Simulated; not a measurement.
# Y on Co(0001): change of the work function, part 3 of 5

How does one ordered layer of Y (top site) change the work function of Co(0001), and what dipole does each adsorbate carry?

unnamed code; plane-wave DFT, PBE, unnamed-code PAW (the session's first sound run).

So far, work function, upper face (eV): step 2 (the clean slab) 4.93.

### Step 3. Adsorbate added (continued)

Electrostatic potential energy in the ca plane at fractional y = 0.000, with atoms of Co and Y within 0.2 Å of it. With pseudopotentials it is smooth inside the atoms' cores, unlike the true potential.

Ten even steps from '0' (-56 eV) to '9' (7 eV), each cell a mean:
```
99999961004899998400267300047999999999999999
98888986457998889744688632368999999999999999
97557999889986579988999877789999999999999999
97557999889986579998899999999999999999999999
98888986457998789964479999999999999999999999
99999961004899999720038999999999999999999999
99999951003899999710027999999999999999999999
99889973126999899841158999999999999999999999
98668998778987689987789999999999999999999999
97557999999986579999999988889999999999999999
98668998778987789877899755678999999999999999
99889973126999998521378410158999999999999999
99999951003899998300167200037999999999999999
```
Columns run along c (16.0 Å, from fractional 0.30 to 0.88 of the cell; values clipped at the 3rd and 97th percentile), rows up along a (5.0 Å). Atoms in or near the plane, at fractional coordinates: Co at (0.40, 0.00), Co at (0.54, 0.00), Co at (0.40, 0.50), Co at (0.55, 0.50), Y at (0.63, 0.00).

The relaxation took 9 steps and lowered the energy by 2.2 eV; the largest force on the free atoms ends at 0.019 eV/Å.

By hand: a sheet of dipoles makes a step −p/(ε₀A) in the electron's potential. With e/ε₀ = 180.95 V·Å, p = 0.2932 e·Å and A = 21.82 Å², that is −180.95 × (0.2932) / 21.82 = -2.431 eV, and the two vacuum levels of the run differ by -2.431 eV.

The covered face has 2.55 eV, -2.38 eV against the clean one; the bare back face has moved by -0.01 eV, a measure of how thin the slab is.

### Step 4. Work function against coverage

This step: plane-wave DFT, PBE, unnamed-code PAW; work function against coverage (unnamed code).

The runs are now put side by side.

This step gave:

| Item | Value |
| --- | --- |
| work function of the clean face | 4.929 eV |
| largest change of the work function | -2.382 eV |

Work function of the covered face against coverage:

| coverage (adsorbates/nm²) | work function of the covered face (eV) |
| --- | --- |
| 0.00 | 4.93 |
| 4.58 | 2.55 |

The dipole per adsorbate comes from the change of the cell's dipole. Coverage, by row:

| coverage (1/nm²) | coverage (ML) | work function (eV) | change (eV) | dipole per adsorbate, positive end outwards (debye) | mean height of the added atoms over the highest substrate atom (Å) |
| --- | --- | --- | --- | --- | --- |
| 4.582 | 0.25 | 2.548 | -2.382 | 1.372 | 2 |

### Step 5. The 0.25 ML cell at another level of theory, cutoff 420 eV, functional revpbe

This step: plane-wave DFT, revPBE, unnamed-code PAW (unnamed code).

The geometry is kept and the functional is revPBE.

input.yaml

```yaml
crystal:
  lattice:
    - [5.02, 0.0, 0.0]
    - [2.51, 4.347447527, 0.0]
    - [0.0, 0.0, 27.3465142397]
  atoms:
    - { symbol: Co, position: [0.3333333333, 0.3333333333, 0.3291095867], spin: 1.7 }
    - { symbol: Co, position: [0.0, 0.0, 0.4035472274], spin: 1.7 }
    - { symbol: Co, position: [0.3333333333, 0.3333333333, 0.4788160546], spin: 1.7 }
    - { symbol: Co, position: [0.0, 0.0, 0.5434633107], spin: 1.7 }
    - { symbol: Co, position: [0.3333333333, 0.8333333333, 0.3291095867], spin: 1.7 }
    - { symbol: Co, position: [0.0, 0.5, 0.4035472274], spin: 1.7 }
    - { symbol: Co, position: [0.3407521014, 0.8296239493, 0.4773021214], spin: 1.7 }
    - { symbol: Co, position: [0.0009673356, 0.4995163322, 0.5527955118], spin: 1.7 }
    - { symbol: Co, position: [0.8333333333, 0.3333333333, 0.3291095867], spin: 1.7 }
    - { symbol: Co, position: [0.5, 0.0, 0.4035472274], spin: 1.7 }
    - { symbol: Co, position: [0.8296239493, 0.3407521014, 0.4773021214], spin: 1.7 }
    - { symbol: Co, position: [0.4995163322, 0.0009673356, 0.5527955118], spin: 1.7 }
    - { symbol: Co, position: [0.8333333333, 0.8333333333, 0.3291095867], spin: 1.7 }
    - { symbol: Co, position: [0.5, 0.5, 0.4035472274], spin: 1.7 }
    - { symbol: Co, position: [0.8296239493, 0.8296239493, 0.4773021214], spin: 1.7 }
    - { symbol: Co, position: [0.4995163322, 0.4995163322, 0.5527955118], spin: 1.7 }
    - { symbol: "Y", position: [0.0, 0.0, 0.6259139017] }
magnetization:
  spin_polarized: true
kpoints:
  mp_grid: { grid: [7, 7, 1] }
hamiltonian:
  xc: revpbe
scf:
  occupations: { method: fermi_dirac, width: 0.1 }
  convergence: { dr2_threshold: 1.0e-08 }
efield:
  axis: 3
  dipole_correction: true
  ramp_position: 0.97
  ramp_width: 0.06
output:
  write_potential: true
  write_density: true
  volumetric_format: npy
```

Started as:

```sh
dft run input.yaml --threads 4 --pin off --max-ram 12288MiB --backend cpu --events-out ev --progress --plain --runs-dir out
```

Numbers of over 12 decimals in the logs are rounded to 6 here.

Output:

```text
[...]
Crystal: 17 atoms, lattice volume = 596.815 Å³
Basis set: ecut = 420 eV, 11749 PW (Γ)
Bands: 187, of which v1, the nominal top of the filled ones, is band 142 counted from 1 (141 counted from 0)
Symmetry: 6 space group operations
k-points: 8 of 49 (time reversal used)
[...]
Starting moments: Σ|m| = 27.2 μB on 16 of 17 sites
[...]
SCF iter   1: F=—  HF=-85916.564624 eV  |F-HF|=—  |Δ(HF+E_count)|=         —  Δρ=4.83e-2 (↑1.79e-2 ↓4.83e-2)  dr2=4.50e1  dr2_m=4.64e0  M=27.749 μB ∫|m|=28.786 μB  β_m=1.00  ethr=3.10e-3  p=0.000 e·Å  D=3.23e-6 V/Å  ΔV_dip=-0.00 eV  dr2_dipole=3.83e0  V_vac-E_F(+/−)=7.20/7.20 eV  ⟨swp⟩=8.2  Hψ=14188  notcnv=0  defer=218
[...]
SCF iter  19: F=-85923.211795 eV  HF=-85923.211795 eV  |F-HF|=4.21e-9  |Δ(HF+E_count)|=   2.33e-9  Δρ=6.21e-7 (↑3.76e-7 ↓6.21e-7)  dr2=4.91e-9  dr2_m=2.12e-10  M=25.594 μB ∫|m|=29.112 μB  ethr=3.30e-12  p=0.288 e·Å  D=8.72e-2 V/Å  ΔV_dip=-2.38 eV  dr2_dipole=4.34e-11  V_vac-E_F(+/−)=2.45/4.83 eV  ⟨swp⟩=12.2  Hψ=13387  notcnv=0
SCF 1 converged in 19 iterations: F = -85923.211795 eV  dr2 = 4.91e-9
[...]
SCF converged after 19 iterations
Magnetization: 25.5941 μB (154.2970 up, 128.7030 down)
Absolute magnetization: 29.1210 μB (∫|ρ↑−ρ↓|, with the PAW one-centre terms)
[...]
Per-site moments (μB) at R_I (Å): [(1.823384, 1.030734), (1.754726, 1.030734), (1.719618, 1.025518), (0.952920, 0.930079), (1.821423, 1.030734), (1.742690, 1.020667), (1.684409, 0.964583), (1.722519, 1.025518), (1.821423, 1.030734), (1.742690, 1.020667), (1.684409, 0.964583), (1.722519, 1.025518), (1.821423, 1.030734), (1.742690, 1.020667), (1.684409, 0.964583), (1.722519, 1.025518), (-0.098134, 0.930079)]
Free energy (F): -85923.211795 eV
[...]
Internal energy: -85922.578983 eV  (E = F + TS)
E sigma→0 (E₀):  -85922.895389 eV
Entropy (-TS):   -0.632812 eV (-37.224 meV/atom)
Fermi energy:    3.774914 eV
Dipole field:    D = 0.087163 V/Å  (p = 0.287483 e·Å, saw-weighted, corrected)
Work function:   Φ+ = 2.4477 eV   Φ− = 4.8313 eV
[...]
--- Band table (eV; the first three rows and the last of 16) ---
  k-point 0 ↑: bands = [... 138 lower, 2.8360, 2.8360, 2.9959, 2.9969, 2.9969, 3.0693, 3.0815, 3.0815, ... 41 higher]
  k-point 1 ↑: bands = [... 138 lower, 2.8000, 2.8085, 2.8420, 2.8699, 2.8856, 2.9132, 2.9463, 3.0057, ... 41 higher]
  k-point 2 ↑: bands = [... 138 lower, 2.6303, 2.6446, 2.6639, 2.6917, 2.7197, 2.7583, 2.8105, 2.8183, ... 41 higher]
  k-point 7 ↓: bands = [... 138 lower, 4.3723, 4.3938, 4.4532, 4.5007, 4.5276, 4.5413, 4.5980, 4.6324, ... 41 higher]
```

It took 2.2 min on 4 threads of Intel Xeon Platinum 8259CL at 2.50GHz (Skylake/Cascade Lake), shared host; peak memory 3.5 GiB; 8 min of CPU time.

Numbers from this step:

```
energy at zero smearing        : -85922.8954 eV
total moment                   : 25.59 μB
work function, upper face      : 2.448 eV
work function, lower face      : 4.831 eV
dipole along the normal        : 0.2875 e·Å
step between the vacuum levels : -2.384 eV
```

Site moment by atom:

| atom | site moment (μB) |
| --- | --- |
| Co1 | 1.82 |
| Co2 | 1.75 |
| Co3 | 1.72 |
| Co4 | 0.95 |
| Co5 | 1.82 |
| Co6 | 1.74 |
| Co7 | 1.68 |
| Co8 | 1.72 |
| Co9 | 1.82 |
| Co10 | 1.74 |
| Co11 | 1.68 |
| Co12 | 1.72 |
| Co13 | 1.82 |
| Co14 | 1.74 |
| Co15 | 1.68 |
| Co16 | 1.72 |
| Y17 | -0.10 |

The work function comes to 2.45 eV, -0.10 eV from the first level.

### Step 6. The 0.25 ML cell at another level of theory, cutoff 1320 eV, functional PBE

This step: plane-wave DFT, PBE, JTH PAW (unnamed code).

The geometry is kept and the functional is PBE; other changes against the main runs: JTH PAW files and cutoff 420 → 1320.

Edit input.yaml of step 5 so:

```diff
@@ -28,3 +28,4 @@
 hamiltonian:
-  xc: revpbe
+  xc: pbe
+  pseudopotentials: { kind: paw, source: jth }
 scf:
```

Output:

```text
Warning: <dir> the checks of this Co dataset prove no rule for summing its radial tables, as where they were carried onto another mesh than they were made on, and Gregory's rule is taken, under which a leading mesh point left out moves its sums only by what lay on the interval it spanned. That does not make them correct, and they differ from Quantum ESPRESSO's on this file; a re-export a fraction of a mesh step off can move them. hamiltonian.pseudopotentials.radial_quadrature: simpson_from_first_knot sums it by `pw.x`'s rule; on a PAW file no value gives `pw.x`'s numbers. What more to know: hamiltonian.pseudopotentials.radial_quadrature, in the input reference
Warning: <dir> the checks of this Y dataset prove no rule for summing its radial tables, as where they were carried onto another mesh than they were made on, and Gregory's rule is taken, under which a leading mesh point left out moves its sums only by what lay on the interval it spanned. That does not make them correct, and they differ from Quantum ESPRESSO's on this file; a re-export a fraction of a mesh step off can move them. hamiltonian.pseudopotentials.radial_quadrature: simpson_from_first_knot sums it by `pw.x`'s rule; on a PAW file no value gives `pw.x`'s numbers. What more to know: hamiltonian.pseudopotentials.radial_quadrature, in the input reference
Warning: basis.ecutrho_ratio 4 (ecutrho = 5280 eV, dense FFT grid 60×60×360): the grid does not resolve the core-correction charge of Y (measure 0.12 e/Å^2.5); warned from 0.08. The energy and each atom's force then go with where the atoms sit on the grid: [figures from the program's tests cut] If this deck is also warned that a cutoff or its ratio is below what is recommended, mend that before anything below. First try basis.xc_grid, which is 1 on this run (the dense grid itself), where it is not refused (2, then 3). Above 1 the core-correction charge is laid on the exchange–correlation grid, and this warning is never given, whether or not the level is enough: [rest of the remark cut]
[...]
Crystal: 17 atoms, lattice volume = 596.815 Å³
Basis set: ecut = 1320 eV, 64969 PW (Γ)
Bands: 187, of which v1, the nominal top of the filled ones, is band 142 counted from 1 (141 counted from 0)
Symmetry: 6 space group operations
k-points: 8 of 49 (time reversal used)
[...]
Starting moments: Σ|m| = 27.2 μB on 16 of 17 sites
[...]
SCF iter   1: F=—  HF=-85857.873258 eV  |F-HF|=—  |Δ(HF+E_count)|=         —  Δρ=6.20e-2 (↑4.12e-2 ↓6.20e-2)  dr2=6.80e1  dr2_m=1.82e0  M=24.448 μB ∫|m|=25.092 μB  β_m=1.00  ethr=3.10e-3  p=-0.000 e·Å  D=-4.09e-7 V/Å  ΔV_dip=0.00 eV  dr2_dipole=5.17e-1  V_vac-E_F(+/−)=6.32/6.32 eV  ⟨swp⟩=14.9  Hψ=21117  notcnv=0  defer=117
[...]
SCF iter  16: F=-85849.499306 eV  HF=-85849.499306 eV  |F-HF|=1.69e-9  |Δ(HF+E_count)|=  2.33e-10  Δρ=2.24e-7 (↑8.81e-8 ↓2.24e-7)  dr2=6.26e-10  dr2_m=3.41e-11  M=25.405 μB ∫|m|=28.676 μB  ethr=2.03e-12  p=0.292 e·Å  D=8.85e-2 V/Å  ΔV_dip=-2.42 eV  dr2_dipole=5.69e-11  V_vac-E_F(+/−)=2.55/4.97 eV  ⟨swp⟩=15.2  Hψ=15237  notcnv=0
SCF 1 converged in 16 iterations: F = -85849.499306 eV  dr2 = 6.26e-10
[...]
WARN: The input density's exchange-correlation potential varies sharply where the density is thin. Do not read a vacuum level from v_tot or v_xc, or from such a field of the output density. On a cell that repeats whose density bears no net charge and no dipole along the vacuum's axis use v_es (v_loc + v_h of the components); under efield.dipole_correction with no amplitude use v_es + v_field, which holds any external [...]
SCF converged after 16 iterations
the last check of whether an eigenvalue changes by more than its tolerance under the output density was not made (no_room)
Magnetization: 25.4051 μB (154.2026 up, 128.7974 down)
Absolute magnetization: 28.6758 μB (∫|ρ↑−ρ↓|, with the PAW one-centre terms)
[...]
Per-site moments (μB) at R_I (Å): [(1.807476, 1.030734), (1.737161, 1.030734), (1.700527, 1.025518), (0.923382, 0.930079), (1.805222, 1.030734), (1.725738, 1.020667), (1.665657, 0.964583), (1.700061, 1.025518), (1.805222, 1.030734), (1.725738, 1.020667), (1.665657, 0.964583), (1.700061, 1.025518), (1.805222, 1.030734), (1.725738, 1.020667), (1.665657, 0.964583), (1.700061, 1.025518), (-0.092388, 0.930079)]
Free energy (F): -85849.499306 eV
[...]
Internal energy: -85848.857108 eV  (E = F + TS)
E sigma→0 (E₀):  -85849.178207 eV
Entropy (-TS):   -0.642198 eV (-37.776 meV/atom)
Fermi energy:    3.983520 eV
Dipole field:    D = 0.088529 V/Å  (p = 0.291986 e·Å, saw-weighted, corrected)
Work function:   Φ+ = 2.5488 eV   Φ− = 4.9698 eV
[...]
--- Band table (eV; the first three rows and the last of 16) ---
  k-point 0 ↑: bands = [... 138 lower, 3.0840, 3.0840, 3.2438, 3.2447, 3.2447, 3.3171, 3.3292, 3.3292, ... 41 higher]
  k-point 1 ↑: bands = [... 138 lower, 3.0500, 3.0566, 3.0897, 3.1162, 3.1324, 3.1604, 3.1847, 3.2532, ... 41 higher]
  k-point 2 ↑: bands = [... 138 lower, 2.8737, 2.8922, 2.9129, 2.9412, 2.9686, 2.9994, 3.0536, 3.0666, ... 41 higher]
  k-point 7 ↓: bands = [... 138 lower, 4.5707, 4.5928, 4.6501, 4.6980, 4.7236, 4.7371, 4.7962, 4.8301, ... 41 higher]
```

Wall time 8.5 min (4 threads); peak memory 9.5 GiB; 33 min of CPU time.

Numbers from this step:

```
energy at zero smearing        : -85849.1782 eV
total moment                   : 25.41 μB
work function, upper face      : 2.549 eV
work function, lower face      : 4.970 eV
dipole along the normal        : 0.2920 e·Å
step between the vacuum levels : -2.421 eV
```

The work function comes to 2.55 eV, +0.00 eV from the first level.

### Step 7. The 0.25 ML cell at another level of theory, cutoff 420 eV, functional LDA

This step: plane-wave DFT, LDA, unnamed-code PAW (unnamed code).

The geometry is kept and the functional is LDA.

Edit input.yaml of step 6 so:

```diff
@@ -28,4 +28,3 @@
 hamiltonian:
-  xc: pbe
-  pseudopotentials: { kind: paw, source: jth }
+  xc: lda
 scf:
```

Output:

```text
[...]
Crystal: 17 atoms, lattice volume = 596.815 Å³
Basis set: ecut = 420 eV, 11749 PW (Γ)
Bands: 187, of which v1, the nominal top of the filled ones, is band 142 counted from 1 (141 counted from 0)
Symmetry: 6 space group operations
k-points: 8 of 49 (time reversal used)
[...]
k-point 1 ↑: bands = [... 138 lower, 2.5630, 2.5652, 2.5925, 2.6057, 2.6253, 2.6543, 2.6595, 2.7507, ... 41 higher]
  k-point 2 ↑: bands = [... 138 lower, 2.3646, 2.3850, 2.4144, 2.4465, 2.4660, 2.4780, 2.5411, 2.5637, ... 41 higher]
  k-point 7 ↓: bands = [... 138 lower, 3.8878, 3.9130, 3.9571, 4.0120, 4.0197, 4.0579, 4.1170, 4.1480, ... 41 higher]
[key lines of the parts left out:]
SCF converged after 27 iterations
Magnetization: 24.6113 μB (153.8057 up, 129.1943 down)
Free energy (F): -84742.486376 eV
Fermi energy:    3.330635 eV
Dipole field:    D = 0.095435 V/Å  (p = 0.314766 e·Å, saw-weighted, corrected)
Work function:   Φ+ = 2.7290 eV   Φ− = 5.3388 eV
```

Wall time 3.2 min (4 threads); peak memory 3.4 GiB; 11 min of CPU time.

The work function comes to 2.73 eV, +0.18 eV from the first level.

### Step 8. The 0.25 ML cell at another level of theory, cutoff 420 eV, functional RPBE

This step: plane-wave DFT, RPBE, unnamed-code PAW (unnamed code).

The geometry is kept and the functional is RPBE.

Edit input.yaml of step 7 so:

```diff
@@ -28,3 +28,3 @@
 hamiltonian:
-  xc: lda
+  xc: rpbe
 scf:
```

Output:

```text
[...]
Crystal: 17 atoms, lattice volume = 596.815 Å³
Basis set: ecut = 420 eV, 11749 PW (Γ)
Bands: 187, of which v1, the nominal top of the filled ones, is band 142 counted from 1 (141 counted from 0)
Symmetry: 6 space group operations
k-points: 8 of 49 (time reversal used)
[...]
k-point 1 ↑: bands = [... 138 lower, 2.8102, 2.8198, 2.8531, 2.8816, 2.8970, 2.9244, 2.9606, 3.0166, ... 41 higher]
  k-point 2 ↑: bands = [... 138 lower, 2.6434, 2.6559, 2.6748, 2.7022, 2.7305, 2.7729, 2.8241, 2.8293, ... 41 higher]
  k-point 7 ↓: bands = [... 138 lower, 4.4010, 4.4221, 4.4823, 4.5296, 4.5565, 4.5709, 4.6266, 4.6612, ... 41 higher]
[key lines of the parts left out:]
SCF converged after 19 iterations
Magnetization: 25.6577 μB (154.3288 up, 128.6712 down)
Free energy (F): -85947.767474 eV
Fermi energy:    3.800568 eV
Dipole field:    D = 0.086607 V/Å  (p = 0.285649 e·Å, saw-weighted, corrected)
Work function:   Φ+ = 2.4399 eV   Φ− = 4.8083 eV
```

The job ended after 2 min (4 threads; peak memory 3.5 GiB; 7.4 min of CPU time).

The work function comes to 2.44 eV, -0.11 eV from the first level.

### Step 9. Comparing the runs

Times are for 4 threads of Intel Xeon Platinum 8259CL at 2.50GHz (Skylake/Cascade Lake), shared host. Results by setting:

| no. | functional | work function, upper face (eV) | dipole along the normal (e·Å) | time | memory (GiB) |
| --- | --- | --- | --- | --- | --- |
| 1 | revpbe | 2.448 | 0.2875 | 2.2 min | 3.5 |
| 2 | pbe | 2.549 | 0.2920 | 8.5 min | 9.5 |
| 3 | lda | 2.729 | 0.3148 | 3.2 min | 3.4 |
| 4 | rpbe | 2.440 | 0.2856 | 2 min | 3.5 |

(Continued in part 4 of 5.)

[Logs are printed without paths, hosts, clocks, repeated set-up lines and the standing remarks that a program may print on its own settings, such as how far it seeks lower states.]

[Hosts, paths, dates, database ids (printed as entryN), source tags and the programs' standing remarks are cut or masked in the printed files.]

[Maps of the electrostatic potential energy from the unnamed code leave out the sawtooth potential of an applied field or a dipole correction, so their vacuum need not be flat; planar profiles and work functions include it.]
